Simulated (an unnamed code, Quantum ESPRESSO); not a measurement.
# STM maps of 1T-NbSSe, 1 layer, part 3 of 4

Aim: filled- and empty-state images of 1T-NbSSe, 1 layer in the Tersoff-Hamann picture.

Quantum ESPRESSO 7.5; plane-wave DFT, PBEsol, GBRV ultrasoft pseudopotentials; geometry and cross-check by the unnamed code with PAW datasets.

So far. Step 2 (Relaxation with the unnamed code): The relaxation lowers the energy by 55 meV an atom. Step 4 (Potential by pp.x): The vacuum slopes by 30 meV/Å, alike on both sides: the field of the images of an uncorrected polar slab, so these levels are no clean work functions.

### Step 5. Denser mesh at fixed density

An energy window needs more k-points and empty bands than the ground state, and tightly converged tails in the vacuum.

File nscf.in:

```
&control
  prefix = 'nscf'
  outdir = './out'
  pseudo_dir = './pseudo'
  calculation = 'nscf'
/
&system
  ibrav = 0
  nat = 3
  ntyp = 3
  ecutwfc = 40
  ecutrho = 200
  occupations = 'smearing'
  smearing = 'gaussian'
  degauss = 0.01
  nbnd = 20
  nspin = 2
  starting_magnetization(2) = 0.17
/
&electrons
  conv_thr = 1e-09
  mixing_beta = 0.4
  electron_maxstep = 120
  mixing_mode = 'local-TF'
  diago_full_acc = .true.
/
ATOMIC_SPECIES
  Se  78.9710  se_pbesol_v1.uspp.F.UPF
  Nb  92.9064  nb_pbesol_v1.uspp.F.UPF
  S   32.0600  s_pbesol_v1.4.uspp.F.UPF
CELL_PARAMETERS angstrom
  3.40500000000807 0.00000000000000 0.00000000000000
  -1.70250000000404 2.94881649989301 0.00000000000000
  0.00000000000000 0.00000000000000 19.46277376840000
ATOMIC_POSITIONS crystal
  Se  0.666666666667 0.333333333333 0.417174210337
  Nb  -0.000000000000 -0.000000000000 0.505565305585
  S   0.333333333333 0.666666666667 0.583093987078
K_POINTS automatic
  24 24 1 0 0 0
```

Run with:

```
$ cp -r out/scf.save out/nscf.save
$ cp out/scf.xml out/nscf.xml
$ OMP_NUM_THREADS=1 mpirun -n 4 pw.x -nk 1 -in nscf.in > nscf.out
```

What it wrote:

```text
[banner, memory and clock lines left out]
Program PWSCF v.7.5 starts
[citation notice left out]

[...]
Message from routine setup:
[...]
bravais-lattice index     =            0
     lattice parameter (alat)  =       6.4345  a.u.
     unit-cell volume          =    1318.7613 (a.u.)^3
     number of atoms/cell      =            3
     number of atomic types    =            3
     number of electrons       =        25.00
     number of Kohn-Sham states=           20
     kinetic-energy cutoff     =      40.0000  Ry
     charge density cutoff     =     200.0000  Ry
     Exchange-correlation= SLA  PW   PSX  PSC
                           (   1   4  10   8   0   0   0)

[...]
PseudoPot. # 1 for Se read from file:
     ./pseudo/se_pbesol_v1.uspp.F.UPF
     Pseudo is Ultrasoft + core correction, Zval =  6.0
     Generated by new atomic code, or converted to UPF format
     Using radial grid of  877 points,  6 beta functions with:
                l(1) =   0
                l(2) =   0
                l(3) =   1
                l(4) =   1
                l(5) =   2
                l(6) =   2
     Q(r) pseudized with  8 coefficients,  rinner =    1.300   1.300   1.300
                                                       1.300   1.300

     PseudoPot. # 2 for Nb read from file:
     ./pseudo/nb_pbesol_v1.uspp.F.UPF
     Pseudo is Ultrasoft + core correction, Zval = 13.0
     Generated by new atomic code, or converted to UPF format
     Using radial grid of  887 points,  6 beta functions with:
                l(1) =   0
                l(2) =   0
                l(3) =   1
                l(4) =   1
                l(5) =   2
                l(6) =   2
     Q(r) pseudized with  6 coefficients,  rinner =    1.000   1.000   1.000
                                                       1.000   1.000

     PseudoPot. # 3 for S  read from file:
     ./pseudo/s_pbesol_v1.4.uspp.F.UPF
     Pseudo is Ultrasoft + core correction, Zval =  6.0
     Generated by new atomic code, or converted to UPF format
     Using radial grid of  907 points,  6 beta functions with:
                l(1) =   0
                l(2) =   0
                l(3) =   1
                l(4) =   1
                l(5) =   2
                l(6) =   2
     Q(r) pseudized with  8 coefficients,  rinner =    1.300   1.300   1.300
                                                       1.300   1.300

     atomic species   valence    mass     pseudopotential
     Se                6.00    78.97100     Se( 1.00)
     Nb               13.00    92.90640     Nb( 1.00)
     S                 6.00    32.06000     S ( 1.00)

     Starting magnetic structure
     atomic species   magnetization
     Se              0.000
     Nb              0.170
     S               0.000

      6 Sym. Ops. (no inversion) found

[...]
number of k points=    61  Gaussian smearing, width (Ry)=  0.0100
[...]
Dense  grid:    63075 G-vectors     FFT dimensions: (  30,  30, 180)

     Smooth grid:    44951 G-vectors     FFT dimensions: (  25,  25, 150)

     Generating pointlists ...
     new r_m :   0.3165 (alat units)  2.0363 (a.u.) for type    1
     new r_m :   0.3002 (alat units)  1.9318 (a.u.) for type    2
     new r_m :   0.3002 (alat units)  1.9318 (a.u.) for type    3

     The potential is recalculated from file :
     ./out/nscf.save/charge-density

     negative rho (up, down):  1.302E-03 1.302E-03
     Starting wfcs are   21 randomized atomic wfcs

     Band Structure Calculation
     Davidson diagonalization with overlap
     c_bands:  1 eigenvalues not converged
     c_bands:  1 eigenvalues not converged
     c_bands:  1 eigenvalues not converged
     c_bands:  1 eigenvalues not converged
     c_bands:  1 eigenvalues not converged
     c_bands:  1 eigenvalues not converged
     c_bands:  1 eigenvalues not converged

     ethr =  4.00E-12,  avg # of iterations = 86.3

     End of band structure calculation

     Number of k-points >= 100: set verbosity='high' to print the bands.

     the Fermi energy is    -0.4383 ev
     (compare with:    -0.4175 eV, computed in scf)

[...]
```

Numbers from this step:

- Fermi energy: -0.4383 eV

### Step 6. States from -1 to 0 eV

plot_num = 10 sums |ψ|² between emin and emax. In the Tersoff-Hamann picture the current is taken as proportional to this sum, best at low bias; filled states show at negative sample bias.

File ildos0.in:

```
&inputpp
  prefix = 'nscf'
  outdir = './out'
  filplot = 'ildos0.dat'
  plot_num = 10
  emin = -1.4383
  emax = -0.4383
/
```

Run with:

```
$ OMP_NUM_THREADS=1 mpirun -n 4 pp.x -in ildos0.in > ildos0.out
```

What it wrote:

```text
[banner, memory and clock lines left out]
Program POST-PROC v.7.5 starts

          URL

     ./out/nscf.save/

     IMPORTANT: XC functional enforced from input :
     Exchange-correlation= PBESOL
                           (   1   4  10   8   0   0   0)
     Any further DFT definition will be discarded
     Please, verify this is what you really want

     negative rho (up, down):  1.302E-03 1.302E-03

     Calling punch_plot, plot_num =  10
     Writing data to file  ildos0.dat
     Message from routine chdens:
     namelist plot not found or invalid, exiting
```

This step gave:

| Property | Result |
| --- | --- |
| corrugation, -1 to 0 eV, current set at 2.5 Å | 1.050 Å |
| decay constant κ of the states from -1 to 0 eV (the density falls as exp(−2κz)) | 1.342 Å⁻¹ |

Window -1 to 0 eV. Table of planar mean of the window's density by height over the top atom:

```
height over the top atom (Å)  planar mean of the window's density (e/Å³)
                        1.50                                     0.00192
                        1.70                                     0.00110
                        1.90                                      6.3e-4
                        2.10                                      3.6e-4
                        2.30                                      2.1e-4
                        2.50                                      1.2e-4
                        2.70                                      7.0e-5
                        2.90                                      4.0e-5
                        3.10                                      2.4e-5
                        3.30                                      1.5e-5
                        3.50                                      8.9e-6
                        3.70                                      5.1e-6
                        3.90                                      2.5e-6
                        4.10                                      1.1e-6
                        4.30                                      6.6e-7
                        4.50                                      8.3e-7
                        4.70                                      9.5e-7
                        4.90                                      6.7e-7
```

Density over a1 and a2. Window -1 to 0 eV about the Fermi level; constant height, 2.5 Å over the top atom.

Values in units of 1e-4 e/Å³, 12 rows by 16 columns, each cell a mean:
```
0.4 0.4 0.7 1.0 1.2 1.5 1.6 1.8 1.8 1.6 1.4 1.1 0.8 0.5 0.3 0.3
0.5 0.7 1.1 1.4 1.8 1.9 2.2 2.2 2.1 1.8 1.5 1.1 0.8 0.6 0.4 0.4
0.9 1.2 1.5 1.9 2.3 2.4 2.7 2.4 2.2 1.8 1.5 1.1 0.9 0.7 0.5 0.7
1.2 1.5 1.8 2.3 2.6 2.8 2.7 2.5 2.1 1.7 1.4 1.1 0.9 0.8 0.8 0.9
1.4 1.8 2.2 2.6 2.7 2.7 2.6 2.3 1.9 1.5 1.1 1.0 0.8 0.8 0.9 1.0
1.6 1.8 2.2 2.3 2.4 2.3 2.2 1.9 1.6 1.3 1.0 0.8 0.8 0.8 1.0 1.2
1.5 1.7 1.8 2.0 2.0 1.7 1.6 1.4 1.2 1.1 0.9 0.9 0.9 0.9 1.2 1.2
1.3 1.4 1.5 1.5 1.4 1.3 1.1 1.1 0.9 0.9 0.8 0.8 0.9 0.9 1.0 1.0
1.0 1.0 1.0 1.0 1.0 1.0 0.9 0.8 0.9 0.8 0.8 0.8 0.9 0.8 0.9 1.0
0.7 0.6 0.6 0.7 0.7 0.8 0.8 0.8 0.9 0.9 0.9 0.8 0.8 0.8 0.8 0.7
0.4 0.3 0.4 0.5 0.6 0.9 0.9 1.0 1.1 1.2 1.0 1.0 0.8 0.7 0.5 0.4
0.3 0.2 0.4 0.6 0.8 1.1 1.1 1.3 1.3 1.3 1.1 1.0 0.8 0.6 0.4 0.3
```
Columns: a1 from 0 to 0.967; rows upwards: a2 from 0 to 0.967.

Tip height over the top atom over a1 and a2. Window -1 to 0 eV about the Fermi level; constant current, set by the mean density at 2.5 Å.

Values in Å, 12 rows by 16 columns, each cell a mean:
```
1.91 2.06 2.26 2.40 2.51 2.57 2.62 2.64 2.64 2.60 2.54 2.46 2.36 2.19 1.98 1.88
2.13 2.30 2.43 2.52 2.62 2.68 2.69 2.70 2.67 2.65 2.56 2.45 2.35 2.18 1.99 1.96
2.35 2.47 2.56 2.67 2.69 2.74 2.73 2.73 2.69 2.66 2.56 2.46 2.35 2.19 2.16 2.21
2.47 2.58 2.67 2.71 2.74 2.77 2.76 2.73 2.68 2.64 2.54 2.43 2.32 2.25 2.25 2.36
2.56 2.65 2.69 2.72 2.74 2.76 2.73 2.70 2.65 2.58 2.48 2.39 2.33 2.33 2.35 2.46
2.59 2.66 2.69 2.72 2.72 2.72 2.68 2.66 2.58 2.52 2.43 2.37 2.38 2.37 2.42 2.50
2.57 2.64 2.66 2.67 2.66 2.65 2.61 2.55 2.50 2.46 2.37 2.34 2.34 2.40 2.48 2.51
2.52 2.55 2.56 2.56 2.56 2.53 2.48 2.43 2.41 2.37 2.34 2.34 2.35 2.40 2.41 2.47
2.42 2.41 2.41 2.41 2.41 2.38 2.37 2.36 2.36 2.35 2.33 2.35 2.36 2.36 2.35 2.38
2.23 2.25 2.24 2.23 2.25 2.28 2.33 2.34 2.38 2.40 2.38 2.36 2.34 2.30 2.24 2.25
1.99 1.97 1.98 2.11 2.22 2.28 2.37 2.40 2.47 2.49 2.42 2.37 2.31 2.21 2.14 1.99
1.79 1.90 1.99 2.17 2.34 2.42 2.48 2.53 2.54 2.53 2.48 2.42 2.33 2.17 1.98 1.87
```
Columns: a1 from 0 to 0.967; rows upwards: a2 from 0 to 0.967.

Density of the states in the window in the ca plane at fractional y = 0.333, with atoms of Se within 0.2 Å of it.

Ten steps, logarithmic in the rise over the least value, from '0' (0.00 × 1e-2 Å⁻³) to '9' (6.11 × 1e-2 Å⁻³), each cell a mean:
```
00000000001246788766777654432100000000000000
00000000002357777755676432221100000000000000
00000000002467798434665410111100000000000000
00000000002357787644666421221100000000000000
00000000001356888766776543322100000000000000
00000000001235677777887766542100000000000000
00000000000123456789877777653100000000000000
00000000000122346789966887653210000000000000
00000000001134567778877776543100000000000000
```
Columns run along c (16.0 Å, from fractional 0.13 to 0.96 of the cell), rows up along a (3.4 Å). Atoms in or near the plane, at fractional coordinates: Se at (0.42, 0.67).

Shared out to the nearest atoms, the density of the states in the window (by size) has 54 % on Nb; its largest share on one atom is 54 % (Nb2), and it takes 3 of the 3 atoms to pass 80 %.

### Step 7. States from 0 to 1 eV

File ildos1.in:

```
&inputpp
  prefix = 'nscf'
  outdir = './out'
  filplot = 'ildos1.dat'
  plot_num = 10
  emin = -0.4383
  emax = 0.5617
/
```

Run with:

```
$ OMP_NUM_THREADS=1 mpirun -n 4 pp.x -in ildos1.in > ildos1.out
```

Read from the output:

```
corrugation, 0 to 1 eV, current set at 2.5 Å                                   : 0.5550 Å
decay constant κ of the states from 0 to 1 eV (the density falls as exp(−2κz)) : 1.105 Å⁻¹
```

Window 0 to 1 eV. The planar mean of the window's density by height over the top atom:

```
height over the top atom (Å)  planar mean of the window's density (e/Å³)
                        1.50                                     0.00286
                        1.70                                     0.00182
                        1.90                                     0.00116
                        2.10                                      7.4e-4
                        2.30                                      4.8e-4
                        2.50                                      3.0e-4
                        2.70                                      1.9e-4
                        2.90                                      1.2e-4
                        3.10                                      8.0e-5
                        3.30                                      5.3e-5
                        3.50                                      3.5e-5
                        3.70                                      2.2e-5
                        3.90                                      1.3e-5
                        4.10                                      7.5e-6
                        4.30                                      4.9e-6
                        4.50                                      4.2e-6
                        4.70                                      3.8e-6
                        4.90                                      2.7e-6
```

Density over a1 and a2. Window 0 to 1 eV about the Fermi level; constant height, 2.5 Å over the top atom.

Ten even steps from '_' (1.44 × 1e-4 e/Å³) to '@' (5.43 × 1e-4 e/Å³), each cell a mean:
```
__..__..::..--====--++++==******++==++==--====::..::____..__
__..__..::----======++**++******++++++++==----::::..________
..::..::----==++++++**##########**++++++==----::::::..__..__
..::::--==++++**######%%%%##%%######++++==----::......__....
::----==++++****##%%%%@@@@%%%%##****++++==--==::::::....::::
----==++++######%%@@%%%%@@%%%%######++++==----::::::..::::::
--==++++++####%%@@@@@@@@@@%%%%##**++++==----------::::::----
==++++**##%%%%@@%%@@@@%%@@%%%%##**++++==----::::::::::::----
==++++**####@@@@%%@@%%@@@@####**++====------::::::::::------
++******##%%%%%%@@%%%%%%####**++++====------..--::::--------
++**++**########%%####%%******++======::::::::::..::::--==--
++++++**++####**##**++**++++==--====--::----::--::::--====--
====++++++********++++++====--==----::::--..::::::----====--
======++++++++++++==++==----::::::::::::::..::::::::::::----
----==============----------::::----::::::..::--::::--------
--==----------==------::::::..::::::..::::..::::....::::----
::::::::::::::::::--::::::::--::----::::----::--::::::::--::
..::....::..::::::::::::::::..::::::::::--::..::::::--::::::
....__....__::::..::--::::--::::::----::----::::::::....::..
__..____..__....::::::::----::========::----::::::::......__
__..____..__::::::------------========--------::::::..__..__
________....::::----------============--------::::....______
```
Columns: a1 from 0 to 0.967; rows upwards: a2 from 0 to 0.967.

Tip height over the top atom over a1 and a2. Window 0 to 1 eV about the Fermi level; constant current, set by the mean density at 2.5 Å.

Ten even steps from '0' (2.18 Å) to '9' (2.72 Å), each cell a mean:
```
001113455567777777765553310100
002333466678777787766543331000
103355667788898887766553311101
333456678898998878766543322122
355566888999999978766553322132
456778898899988978776543332333
556778899999999887765543232244
667888899999998887765443223345
668789899999998786555544344455
677799898898987776544435434455
777788899898777766544344344565
678888887788776565443333345665
667777877777665655443333355565
666766667666554443443344344455
556556566555544433433343344455
455454454554443433444334335444
343333433333444433443345443333
323323233222343434434334222232
102112232323444445544444232222
001002023234544556544543232021
000002233454555655555443322100
000012333555566666555543321000
```
Columns: a1 from 0 to 0.967; rows upwards: a2 from 0 to 0.967.

### Step 8. Image for the window -0.3 to 0 eV

File ildos2.in:

```
&inputpp
  prefix = 'nscf'
  outdir = './out'
  filplot = 'ildos2.dat'
  plot_num = 10
  emin = -0.7383
  emax = -0.4383
/
```

Run with:

```
$ OMP_NUM_THREADS=1 mpirun -n 4 pp.x -in ildos2.in > ildos2.out
```

Numbers from this step:

- corrugation, -0.3 to 0 eV, current set at 2.5 Å: 1.022 Å
- decay constant κ of the states from -0.3 to 0 eV (the density falls as exp(−2κz)): 1.271 Å⁻¹

Window -0.3 to 0 eV. Table of planar mean of the window's density by height over the top atom:

```
height over the top atom (Å)  planar mean of the window's density (e/Å³)
                        1.50                                      8.0e-4
                        1.70                                      4.7e-4
                        1.90                                      2.8e-4
                        2.10                                      1.7e-4
                        2.30                                      9.9e-5
                        2.50                                      5.9e-5
                        2.70                                      3.5e-5
                        2.90                                      2.1e-5
                        3.10                                      1.3e-5
                        3.30                                      8.0e-6
                        3.50                                      5.0e-6
                        3.70                                      3.0e-6
                        3.90                                      1.5e-6
                        4.10                                      6.6e-7
                        4.30                                      4.1e-7
                        4.50                                      5.0e-7
                        4.70                                      5.8e-7
                        4.90                                      4.2e-7
```

Tip height over the top atom over a1 and a2. Window -0.3 to 0 eV about the Fermi level; constant current, set by the mean density at 2.5 Å.

Values in Å, 12 rows by 16 columns, each cell a mean:
```
1.93 2.07 2.27 2.41 2.51 2.57 2.62 2.63 2.63 2.60 2.54 2.46 2.36 2.20 1.99 1.90
2.16 2.31 2.44 2.52 2.61 2.67 2.68 2.69 2.67 2.64 2.56 2.45 2.36 2.21 2.05 2.04
2.39 2.47 2.56 2.66 2.69 2.73 2.72 2.72 2.69 2.66 2.56 2.46 2.36 2.23 2.18 2.22
2.48 2.57 2.66 2.70 2.73 2.75 2.75 2.72 2.68 2.64 2.54 2.44 2.33 2.29 2.28 2.37
2.55 2.64 2.69 2.72 2.73 2.75 2.72 2.69 2.65 2.57 2.48 2.41 2.34 2.34 2.37 2.46
2.59 2.64 2.68 2.71 2.71 2.71 2.67 2.65 2.58 2.51 2.43 2.38 2.38 2.38 2.43 2.50
2.57 2.63 2.65 2.66 2.65 2.64 2.61 2.54 2.50 2.46 2.37 2.34 2.34 2.41 2.48 2.50
2.51 2.55 2.56 2.56 2.55 2.52 2.48 2.43 2.41 2.38 2.34 2.35 2.36 2.40 2.42 2.47
2.42 2.41 2.41 2.41 2.42 2.38 2.39 2.36 2.36 2.36 2.34 2.35 2.37 2.36 2.37 2.39
2.27 2.26 2.26 2.27 2.29 2.30 2.33 2.35 2.38 2.40 2.38 2.36 2.35 2.31 2.28 2.26
2.02 1.99 2.05 2.13 2.25 2.30 2.39 2.41 2.48 2.49 2.42 2.39 2.32 2.26 2.15 2.06
1.79 1.92 2.07 2.23 2.34 2.43 2.48 2.52 2.53 2.52 2.48 2.42 2.35 2.21 2.04 1.90
```
Columns: a1 from 0 to 0.967; rows upwards: a2 from 0 to 0.967.

(Continued in part 4 of 4.)

[Logs are printed without paths, hosts, clocks, repeated set-up lines and the standing remarks that a program may print on its own settings, such as how far it seeks lower states.]

[Hosts, paths, dates, database ids (printed as entryN), source tags and the programs' standing remarks are cut or masked in the printed files.]

[Maps of the electrostatic potential energy from the unnamed code leave out the sawtooth potential of an applied field or a dipole correction, so their vacuum need not be flat; planar profiles and work functions include it.]
